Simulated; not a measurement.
# Free carriers and the phonons of SnO2 (Cassiterite, P4_2/mnm)

Aim: how far do free carriers move the optical modes of SnO2 (Cassiterite, P4_2/mnm)?

Calculated with an electronic-structure code; DFT LDA, scalar-relativistic, plane waves, PAW; PAW set soft_1.

## (1) Starting point

It takes space group P4_2/mnm (No. 136, tetragonal). Conventional cell: a = 4.738 Å, b = 4.738 Å, c = 3.187 Å, α = 90.00°, β = 90.00°, γ = 90.00°. Nearest to O lie 3 Sn at 2.05 to 2.06 Å. Nearest to Sn lie 6 O at 2.05 to 2.06 Å. Farther neighbours and most contacts between anions are not listed.

Structure file:

```cif
data_structure
_symmetry_space_group_name_H-M 'P4_2/mnm'
_symmetry_Int_Tables_number 136
_cell_length_a 4.7380
_cell_length_b 4.7380
_cell_length_c 3.1865
_cell_angle_alpha 90.000
_cell_angle_beta 90.000
_cell_angle_gamma 90.000
_cell_volume 71.53
loop_
_atom_site_label
_atom_site_type_symbol
_atom_site_symmetry_multiplicity
_atom_site_Wyckoff_symbol
_atom_site_fract_x
_atom_site_fract_y
_atom_site_fract_z
_atom_site_occupancy
O1 O 4 f 0.30710 0.30710 0.00000 1
Sn1 Sn 2 a 0.00000 0.00000 0.00000 1
```

## (2) Bringing the structure to rest

Harmonic phonons are second derivatives at a point where the forces vanish, and they are wanted at zero stress, so atoms and cell are relaxed first.

Input file input.yaml:

```yaml
crystal:
  lattice:
    - [4.738, 0.0, 0.0]
    - [0.0, 4.738, 0.0]
    - [0.0, 0.0, 3.1865]
  atoms:
    - { symbol: O, position: [0.3071, 0.3071, 0.0] }
    - { symbol: O, position: [0.1929, 0.8071, 0.5] }
    - { symbol: O, position: [0.6929, 0.6929, 0.0] }
    - { symbol: O, position: [0.8071, 0.1929, 0.5] }
    - { symbol: Sn, position: [0.0, 0.0, 0.0] }
    - { symbol: Sn, position: [0.5, 0.5, 0.5] }
kpoints:
  mp_grid: { grid: [6, 6, 8] }
hamiltonian:
  xc: lda
  pseudopotentials: { kind: paw, paw: { folder: soft_1 }, xc_functional: pbe }
scf:
  occupations: { method: gaussian, width: 0.02 }
output:
  forces: true
  stress: true
  eigenvalues: true
  write_density: true
  write_potential: true
  elf: true
  volumetric_format: npy
relax:
  adjacent_minimum: "off"
  f_tol: 0.005
  max_steps: 80
  cell: { stress_tol: 0.05 }
```

Launch:

```sh
$ dft run input.yaml --threads 8 --pin off --max-ram 16384MiB --backend cpu --events-out ev --progress --plain --runs-dir out
```

Numbers of over 12 decimals in the logs are rounded to 6 here.

The program printed:

```text
Engine: dft, aarch64-unknown-linux-gnu
Pseudopotentials: kind: paw
Pseudopotential: O, paw, valence charge 6, recommended cutoff 420 eV (normal), soft_1/O.paw
Pseudopotential: Sn, paw, valence charge 14, recommended cutoff 420 eV (normal), soft_1/Sn.paw
Functional definition: SPW92
  exchange = slater_x
  correlation = pw_c
Crystal: 6 atoms, lattice volume = 71.533 Å³
Basis set: ecut = 420 eV, 1411 PW (Γ)
Bands: 32, of which v1, the nominal top of the filled ones, is band 26 counted from 1 (25 counted from 0)
Symmetry: 16 space group operations
Space group: P42/mnm (ITA 136), of the structure as read, at distance tolerance 4.2e-5 Å
k-points: 50 of 288
Non-local potential: O, projectors of the file, l = 0: 2, l = 1: 2, l = 2: 1
Non-local potential: Sn, projectors of the file, l = 0: 2, l = 1: 2, l = 2: 2, l = 3: 1
PAW form: soft (Blöchl's): semilocal exchange-correlation on the pseudo side does not see the compensation charge
PAW frozen core: O, regenerated for the run's functional, and the local potential with it (the file was generated under x = pbe(κ = 0.804, μ = 0.219515), c = pbe(β = 0.066725))
PAW frozen core: Sn, regenerated for the run's functional, and the local potential with it (the file was generated under x = pbe(κ = 0.804, μ = 0.219515), c = pbe(β = 0.066725))
PAW one-centre angular grid: O, 110 points (default); XC on 64 Gauss nodes
PAW one-centre angular grid: Sn, 590 points (default); XC on 64 Gauss nodes
Initial density: superposition of atomic densities (chi_scale 0.1, normalization cell, long waves kept (reshape's long-wave potential 0.00 eV rms))
Initial wavefunctions: pseudopotential atomic-orbital guess
Functional: x = slater, c = lda
SCF iter   1: F=—  HF=-13981.255364 eV  |F-HF|=—  |Δ(HF+E_count)|=         —  Δρ=6.92e-2  dr2=2.60e0  ethr=3.10e-3  ⟨swp⟩=6.2  Hψ=7085  notcnv=0
preconditioner: auto → Resta (q_TF=auto, 2.587 Å⁻¹)  ε∞=3.5  [insulator: Δε(μ)=1.575 eV  Ē_g=19.948 eV  σ=0.020 eV  W_gap=1.00  n_scr=18 (ndim 8)  ℏωp=31.7 eV  f_vac=0.000  D(μ)=0.00/eV (n_scr^D=0)  ε∞_Penn≈3.5]
SCF iter   2: F=—  HF=-13980.714337 eV  |F-HF|=—  |Δ(HF+E_count)|=   5.41e-1  Δρ=3.48e-2  dr2=6.45e-1  ethr=3.10e-3  ⟨swp⟩=3.0  Hψ=3508  notcnv=0  defer=91
SCF iter   3: F=—  HF=-13980.538836 eV  |F-HF|=—  |Δ(HF+E_count)|=   1.76e-1  Δρ=4.83e-3  dr2=1.46e-2  ethr=1.24e-3  ⟨swp⟩=2.7  Hψ=2727  notcnv=0  defer=91
SCF iter   4: F=—  HF=-13980.537401 eV  |F-HF|=—  |Δ(HF+E_count)|=   1.43e-3  Δρ=8.86e-4  dr2=3.57e-4  ethr=2.80e-5  ⟨swp⟩=2.9  Hψ=2911  notcnv=0  defer=91
SCF iter   5: F=—  HF=-13980.537506 eV  |F-HF|=—  |Δ(HF+E_count)|=   1.06e-4  Δρ=1.42e-4  dr2=1.38e-5  ethr=6.87e-7  ⟨swp⟩=2.4  Hψ=2366  notcnv=0  defer=91
SCF iter   6: F=—  HF=-13980.537506 eV  |F-HF|=—  |Δ(HF+E_count)|=   5.43e-7  Δρ=3.87e-5  dr2=8.98e-7  ethr=2.66e-8  ⟨swp⟩=2.0  Hψ=2362  notcnv=0  defer=91
SCF iter   7: F=-13980.537506 eV  HF=-13980.537506 eV  |F-HF|=9.03e-9  |Δ(HF+E_count)|=   2.27e-7  Δρ=6.82e-6  dr2=3.66e-8  ethr=1.92e-10  ⟨swp⟩=15.9  Hψ=13664  notcnv=0
SCF 1 converged in 7 iterations: F = -13980.537506 eV  dr2 = 3.66e-8
  greatest PAW one-centre occupation: 0.997 electrons in one spin orbital (limit 2), on the Sn atom at site 5 (counted from 0), in its partial waves of l = 2
relax step   1: F+E_penalty+E_count = -13980.53750566 eV  Δ(F+E_penalty+E_count) = +0.000e0 eV  max|allowed force component| = 1.038e-1 eV/Å  Δτ_max = 0.0000 Å  P = -1.045 GPa  Ω = 71.533 Å³  (7 SCF iters, dr2 threshold 1.00e-7 eV, accepted)
Crystal: 6 atoms, lattice volume = 71.148 Å³
Initial density: handed on by an earlier stage of this run
Initial wavefunctions: those handed on with the density
iter 1 solved again at ethr=1.42e-6 eV; its pass at ethr=3.10e-3 eV (dr2=7.38e-4 eV) is discarded
SCF iter   1: F=—  HF=-13980.542408 eV  |F-HF|=—  |Δ(HF+E_count)|=         —  Δρ=1.22e-3  dr2=7.19e-4  ethr=1.42e-6  ⟨swp⟩=2.3  Hψ=8083  notcnv=0
preconditioner: auto → Resta (q_TF=auto, 2.589 Å⁻¹)  ε∞=3.6  [insulator: Δε(μ)=1.193 eV  Ē_g=19.516 eV  σ=0.020 eV  W_gap=1.00  n_scr=18 (ndim 8)  ℏωp=31.7 eV  f_vac=0.015  D(μ)=0.00/eV (n_scr^D=0)  ε∞_Penn≈3.6]
SCF iter   2: F=—  HF=-13980.542208 eV  |F-HF|=—  |Δ(HF+E_count)|=   2.00e-4  Δρ=4.52e-4  dr2=7.89e-5  ethr=1.38e-6  ⟨swp⟩=2.0  Hψ=2180  notcnv=0
SCF iter   3: F=—  HF=-13980.542185 eV  |F-HF|=—  |Δ(HF+E_count)|=   2.30e-5  Δρ=1.96e-4  dr2=1.73e-5  ethr=1.52e-7  ⟨swp⟩=2.0  Hψ=2889  notcnv=0
SCF iter   4: F=-13980.542180 eV  HF=-13980.542180 eV  |F-HF|=7.61e-8  |Δ(HF+E_count)|=   4.58e-6  Δρ=2.42e-5  dr2=3.88e-7  ethr=1.15e-9  ⟨swp⟩=9.6  Hψ=12937  notcnv=0
SCF 2 converged in 4 iterations: F = -13980.542180 eV  dr2 = 3.88e-7
  greatest PAW one-centre occupation: 0.998 electrons in one spin orbital (limit 2), on the Sn atom at site 5 (counted from 0), in its partial waves of l = 2
relax step   2: F+E_penalty+E_count = -13980.54218041 eV  Δ(F+E_penalty+E_count) = -4.675e-3 eV  max|allowed force component| = 3.850e-2 eV/Å  Δτ_max = 0.0050 Å  P = -0.042 GPa  Ω = 71.148 Å³  energy of the carried Pulay correction = +1.322e-3 eV  (4 SCF iters, dr2 threshold 6.00e-7 eV, accepted)
Crystal: 6 atoms, lattice volume = 71.026 Å³
iter 1 solved again at ethr=1.12e-7 eV; its pass at ethr=3.10e-3 eV (dr2=5.80e-5 eV) is discarded
SCF iter   1: F=—  HF=-13980.543483 eV  |F-HF|=—  |Δ(HF+E_count)|=         —  Δρ=4.22e-4  dr2=8.24e-5  ethr=1.12e-7  ⟨swp⟩=3.0  Hψ=8685  notcnv=0
preconditioner: auto → Resta (q_TF=auto, 2.590 Å⁻¹)  ε∞=3.6  [insulator: Δε(μ)=1.192 eV  Ē_g=19.519 eV  σ=0.020 eV  W_gap=1.00  n_scr=18 (ndim 8)  ℏωp=31.8 eV  f_vac=0.014  D(μ)=0.00/eV (n_scr^D=0)  ε∞_Penn≈3.6]
SCF iter   2: F=—  HF=-13980.543460 eV  |F-HF|=—  |Δ(HF+E_count)|=   2.37e-5  Δρ=2.22e-4  dr2=2.18e-5  ethr=1.12e-7  ⟨swp⟩=2.7  Hψ=2256  notcnv=0
SCF iter   3: F=—  HF=-13980.543452 eV  |F-HF|=—  |Δ(HF+E_count)|=   7.06e-6  Δρ=7.18e-5  dr2=2.85e-6  ethr=4.20e-8  ⟨swp⟩=2.4  Hψ=2548  notcnv=0
SCF iter   4: F=-13980.543452 eV  HF=-13980.543452 eV  |F-HF|=9.51e-9  |Δ(HF+E_count)|=   7.33e-7  Δρ=1.06e-5  dr2=6.21e-8  ethr=1.15e-9  ⟨swp⟩=11.9  Hψ=12958  notcnv=0
SCF 3 converged in 4 iterations: F = -13980.543452 eV  dr2 = 6.21e-8
relax step   3: F+E_penalty+E_count = -13980.54345170 eV  Δ(F+E_penalty+E_count) = -1.271e-3 eV  max|allowed force component| = 9.299e-3 eV/Å  Δτ_max = 0.0015 Å  P = +0.141 GPa  Ω = 71.026 Å³  energy of the carried Pulay correction = +1.744e-3 eV  (4 SCF iters, dr2 threshold 6.00e-7 eV, accepted)
[...]
relax step   4: F+E_penalty+E_count = -13980.54335223 eV  Δ(F+E_penalty+E_count) = +9.947e-5 eV  max|allowed force component| = 3.158e-3 eV/Å  Δτ_max = 0.0006 Å  P = -0.028 GPa  Ω = 71.067 Å³  energy of the carried Pulay correction = +1.602e-3 eV  (4 SCF iters, dr2 threshold 1.90e-7 eV, accepted)
[...]
relax step   5: F+E_penalty+E_count = -13980.54171667 eV  Δ(F+E_penalty+E_count) = +1.636e-3 eV  max|allowed force component| = 3.077e-3 eV/Å  Δτ_max = 0.0000 Å  P = -0.067 GPa  Ω = 71.067 Å³  stress off target by 7.25e-2 GPa  SCF on the basis re-selected at this cell (its energy is not comparable with the rows above)  (5 SCF iters)
[...]
relax step   6: F+E_penalty+E_count = -13980.54179556 eV  Δ(F+E_penalty+E_count) = -7.888e-5 eV  max|allowed force component| = 9.669e-6 eV/Å  Δτ_max = 0.0002 Å  P = -0.001 GPa  Ω = 71.046 Å³  energy of the carried Pulay correction = +7.314e-5 eV  (4 SCF iters, dr2 threshold 1.31e-8 eV, accepted)
iter 1 solved again at ethr=2.95e-8 eV; its pass at ethr=3.10e-3 eV (dr2=1.53e-5 eV) is discarded
SCF iter   1: F=—  HF=-13980.541735 eV  |F-HF|=—  |Δ(HF+E_count)|=         —  Δρ=2.82e-6  dr2=2.51e-9  ethr=2.95e-8  ⟨swp⟩=4.0  Hψ=12492  notcnv=0
SCF iter   2: F=—  HF=-13980.541737 eV  |F-HF|=—  |Δ(HF+E_count)|=   1.16e-6  Δρ=1.39e-6  dr2=1.30e-9  ethr=4.83e-12  ⟨swp⟩=3.4  Hψ=3657  notcnv=0
SCF iter   3: F=—  HF=-13980.541737 eV  |F-HF|=—  |Δ(HF+E_count)|=  1.62e-10  Δρ=6.83e-7  dr2=3.37e-10  ethr=2.50e-12  ⟨swp⟩=2.1  Hψ=1959  notcnv=0
SCF iter   4: F=-13980.541737 eV  HF=-13980.541737 eV  |F-HF|=0.00e0  |Δ(HF+E_count)|=  5.82e-11  Δρ=1.35e-7  dr2=5.77e-12  ethr=1.00e-12  ⟨swp⟩=5.0  Hψ=8524  notcnv=0
SCF 7 converged in 4 iterations: F = -13980.541737 eV  dr2 = 5.77e-12
relax step   7: F+E_penalty+E_count = -13980.54173663 eV  Δ(F+E_penalty+E_count) = +5.893e-5 eV  max|allowed force component| = 1.868e-5 eV/Å  Δτ_max = 0.0000 Å  P = -0.002 GPa  Ω = 71.046 Å³  stress off target by 2.11e-3 GPa  SCF on the basis re-selected at this cell (its energy is not comparable with the rows above)  (4 SCF iters)
basis re-selected at this cell: Δ(F+E_penalty+E_count) = +5.893e-5 eV, ΔP = -0.001 GPa vs the last step (what re-selecting the basis moved, of the pressure what is left beyond the Pulay correction that the steps carried, after the strain that the cell walked since its last selection, with what the two solves' SCF thresholds leave and, on support functions, any second-order correction that the steps lacked; it is no m [...]
SCF converged after 4 iterations
Free energy (F): -13980.541737 eV
Harris-Foulkes:  -13980.541737 eV  (|F-HF|=0.00e0)
Internal energy: -13980.541737 eV  (E = F + TS)
E sigma→0 (E₀):  -13980.541737 eV
Fermi energy:    9.895363 eV
--- Per-component energies (eV) ---
  E_band       = -123.912769
  E_kinetic    = 1017.444882
  E_local      = -3153.184928  (includes V_loc(G=0)·N_el)
  E_nonlocal   = 518.558805
  E_hartree    = 1429.262686
  E_xc         = -530.088089
  E_vxc        = -523.276805  (∫ρ·V_xc dr)
  E_paw        = -9067.919116  (= ΣΔE_a)
  E_vpaw       = -841.984025  (= ΣTr[D̂ρ^β])
  E_aug_tail   = 0.004003  (compensation charges beyond the density's cutoff)
  E_ewald      = -4195.857448
  E_core_change = 1.237468  (= ΣΔE_core)
  E_smearing   = -0.000000  (= −TS)
  E_closure    = -0.000000  (closes the sum)
  Σ components = -13980.541737   (vs F -13980.541737, Δ=0.00e0)
--- Forces (eV/Å), atoms counted from 1 ---
  atom   1  O     -0.00001868    -0.00001868     0.00000000
  atom   2  O      0.00001868    -0.00001868     0.00000000
  atom   3  O      0.00001868     0.00001868    -0.00000000
  atom   4  O     -0.00001868     0.00001868    -0.00000000
  atom   5  Sn    -0.00000000    -0.00000000     0.00000000
  atom   6  Sn     0.00000000     0.00000000     0.00000000
  max |Σ_I F_I| component: 1.73e-18 eV/Å
--- Stress (GPa, compression-positive) ---
       -0.002115      -0.000000       0.000000
       -0.000000      -0.002115      -0.000000
        0.000000      -0.000000      -0.000911
  P = ⅓ Tr σ = -0.0017 GPa (-0.017 kbar)
--- Band table (eV; the first three rows and the last of 50) ---
  k-point 0: bands = [... 22 lower, 8.0375, 8.5021, 8.5021, 9.3033, 10.4874, 15.2735, 15.4131, 15.4131, ... 2 higher]
  k-point 1: bands = [... 22 lower, 7.4484, 8.5374, 8.5374, 9.1664, 11.4475, 15.5956, 16.0694, 16.0694, ... 2 higher]
  k-point 2: bands = [... 22 lower, 6.7767, 8.4357, 8.4357, 8.7799, 13.0429, 16.0746, 17.5047, 17.5047, ... 2 higher]
  k-point 49: bands = [... 22 lower, 8.3185, 8.3185, 8.4584, 8.4584, 14.0331, 14.0331, 17.9766, 17.9766, ... 2 higher]
--- Relaxed structure (5 steps of the walk, 5 accepted, 2 SCFs on fresh bases) ---
  F+E_penalty+E_count = -13980.54173663 eV   max|allowed force component| = 1.868e-5 eV/Å   (the final SCF, on the basis selected at the relaxed cell)
  cell:  # Å, volume = 71.0463 Å³
    - [4.720188, 0, 0]
    - [0, 4.720188, 0]
    - [0, 0, 3.188766]
  atoms:
    - { symbol: O, position: [0.306075, 0.306075, 0] }
    - { symbol: O, position: [0.193925, 0.806075, 0.500000] }
    - { symbol: O, position: [0.693925, 0.693925, 0] }
    - { symbol: O, position: [0.806075, 0.193925, 0.500000] }
    - { symbol: Sn, position: [0, 0, 0] }
    - { symbol: Sn, position: [0.5, 0.5, 0.500000] }
```

Elapsed: 12 s, on 8 threads of Arm Neoverse N1, shared host; peak memory 0.48 GiB; 81 s of CPU time.

The steps of the relaxation:

| step | energy less that of the first step (eV) | largest force component (eV/Å) | pressure (GPa) | volume (Å³) |
| --- | --- | --- | --- | --- |
| 1 | 0.0000 | 0.1038 | -1.04 | 71.53 |
| 2 | -0.0047 | 0.0385 | -0.04 | 71.15 |
| 3 | -0.0059 | 0.0093 | 0.14 | 71.03 |
| 4 | -0.0058 | 0.0032 | -0.03 | 71.07 |
| 5* | -0.0042 | 0.0031 | -0.07 | 71.07 |
| 6 | -0.0043 | 0.0000 | 0.00 | 71.05 |
| 7* | -0.0042 | 0.0000 | 0.00 | 71.05 |

Relaxation steps marked * repeat the geometry before them on a plane-wave basis chosen anew for their cell, so energy and pressure can jump there.

The run keeps the 16 symmetry operations that it works with, so distortions that break them were not tested.

| conventional cell, symmetrised | before | after | change |
| --- | --- | --- | --- |
| a (Å) | 4.738 | 4.720 | -0.4 % |
| b (Å) | 4.738 | 4.720 | -0.4 % |
| c (Å) | 3.187 | 3.189 | +0.1 % |
| volume (Å³/atom) | 11.92 | 11.84 | -0.7 % |

Final coordinates:

```xyz
6
Lattice="4.7202 0.0000 0.0000 0.0000 4.7202 0.0000 0.0000 0.0000 3.1888" Properties=species:S:1:pos:R:3 pbc="T T T"
O     1.4447    1.4447    0.0000
O     0.9154    3.8048    1.5944
O     3.2755    3.2755    0.0000
O     3.8048    0.9154    1.5944
Sn    0.0000    0.0000    0.0000
Sn    2.3601    2.3601    1.5944
```

This step gave:

* pressure: -0.001713 GPa
* gap on the k-mesh: 1.184 eV
* volume per atom: 11.84 Å³

ELF in the ab plane at fractional z = 0.000, with atoms of O and Sn within 0.2 Å of it. It is the smooth field of the valence electrons, not physical close to the nuclei.

Values, 13 rows by 14 columns, each cell a mean:
```
0.01 0.05 0.18 0.15 0.07 0.03 0.02 0.10 0.26 0.34 0.26 0.20 0.12 0.02
0.12 0.17 0.19 0.12 0.05 0.03 0.08 0.43 0.69 0.75 0.69 0.42 0.22 0.14
0.17 0.16 0.12 0.08 0.04 0.04 0.20 0.68 0.83 0.78 0.75 0.74 0.44 0.20
0.10 0.08 0.06 0.04 0.03 0.05 0.25 0.71 0.78 0.51 0.49 0.79 0.68 0.28
0.05 0.03 0.03 0.04 0.04 0.06 0.16 0.56 0.74 0.62 0.66 0.83 0.71 0.32
0.03 0.04 0.12 0.24 0.26 0.16 0.09 0.26 0.58 0.75 0.81 0.78 0.57 0.19
0.03 0.21 0.53 0.72 0.71 0.56 0.28 0.10 0.20 0.41 0.51 0.41 0.20 0.04
0.10 0.45 0.77 0.83 0.75 0.74 0.63 0.25 0.08 0.08 0.09 0.06 0.03 0.02
0.14 0.49 0.80 0.72 0.40 0.62 0.78 0.47 0.12 0.03 0.03 0.03 0.04 0.06
0.16 0.35 0.70 0.75 0.59 0.75 0.82 0.52 0.12 0.03 0.04 0.07 0.11 0.13
0.17 0.21 0.40 0.71 0.80 0.82 0.74 0.36 0.07 0.03 0.07 0.13 0.18 0.19
0.04 0.10 0.20 0.33 0.53 0.55 0.40 0.12 0.03 0.04 0.09 0.18 0.17 0.06
0.00 0.03 0.16 0.17 0.15 0.12 0.06 0.02 0.03 0.06 0.11 0.19 0.10 0.01
```
Columns run along a (4.7 Å), rows up along b (4.7 Å). Atoms in or near the plane, at fractional coordinates: O at (0.31, 0.31), O at (0.69, 0.69), Sn at (0.00, 0.00).

Valence density in the ab plane at fractional z = 0.000, with atoms of O and Sn within 0.2 Å of it. It is the smooth field of the valence electrons, not physical close to the nuclei.

Ten even steps from '_' (0 e/Å³) to '@' (12 e/Å³), each cell a mean:
```
##==..__________________::**
::..______________________::
________________..::::..____
________________::++++::____
________________..====..____
__________________....______
____________________________
______..--::________________
____..==**==..______________
______--++--..______________
..____......________________
++--____________________..==
@@++..__________________--%%
```
Columns run along a (4.7 Å), rows up along b (4.7 Å). Atoms in or near the plane, at fractional coordinates: O at (0.31, 0.31), O at (0.69, 0.69), Sn at (0.00, 0.00).

Electrostatic potential energy in the ab plane at fractional z = 0.000, with atoms of O and Sn within 0.2 Å of it. With pseudopotentials it is smooth inside the atoms' cores, unlike the true potential.

Ten even steps from '0' (-29 eV) to '9' (16 eV), each cell a mean:
```
95268999998437
32489999987632
56789999521475
88999998200278
99999998300489
99999988755899
99998888899999
99831278999999
99600059999999
77610169999887
34654699999753
63378999998525
97268999998439
```
Columns run along a (4.7 Å; values clipped at the 3rd and 97th percentile), rows up along b (4.7 Å). Atoms in or near the plane, at fractional coordinates: O at (0.31, 0.31), O at (0.69, 0.69), Sn at (0.00, 0.00).

In this step the volume went from 11.92 to 11.84 Å³/atom.

[end of part 1 of 3]

[Logs are printed without paths, hosts, clocks, repeated set-up lines and the standing remarks that a program may print on its own settings, such as how far it seeks lower states.]

[Hosts, paths, dates, database ids (printed as entryN), source tags and the programs' standing remarks are cut or masked in the printed files.]
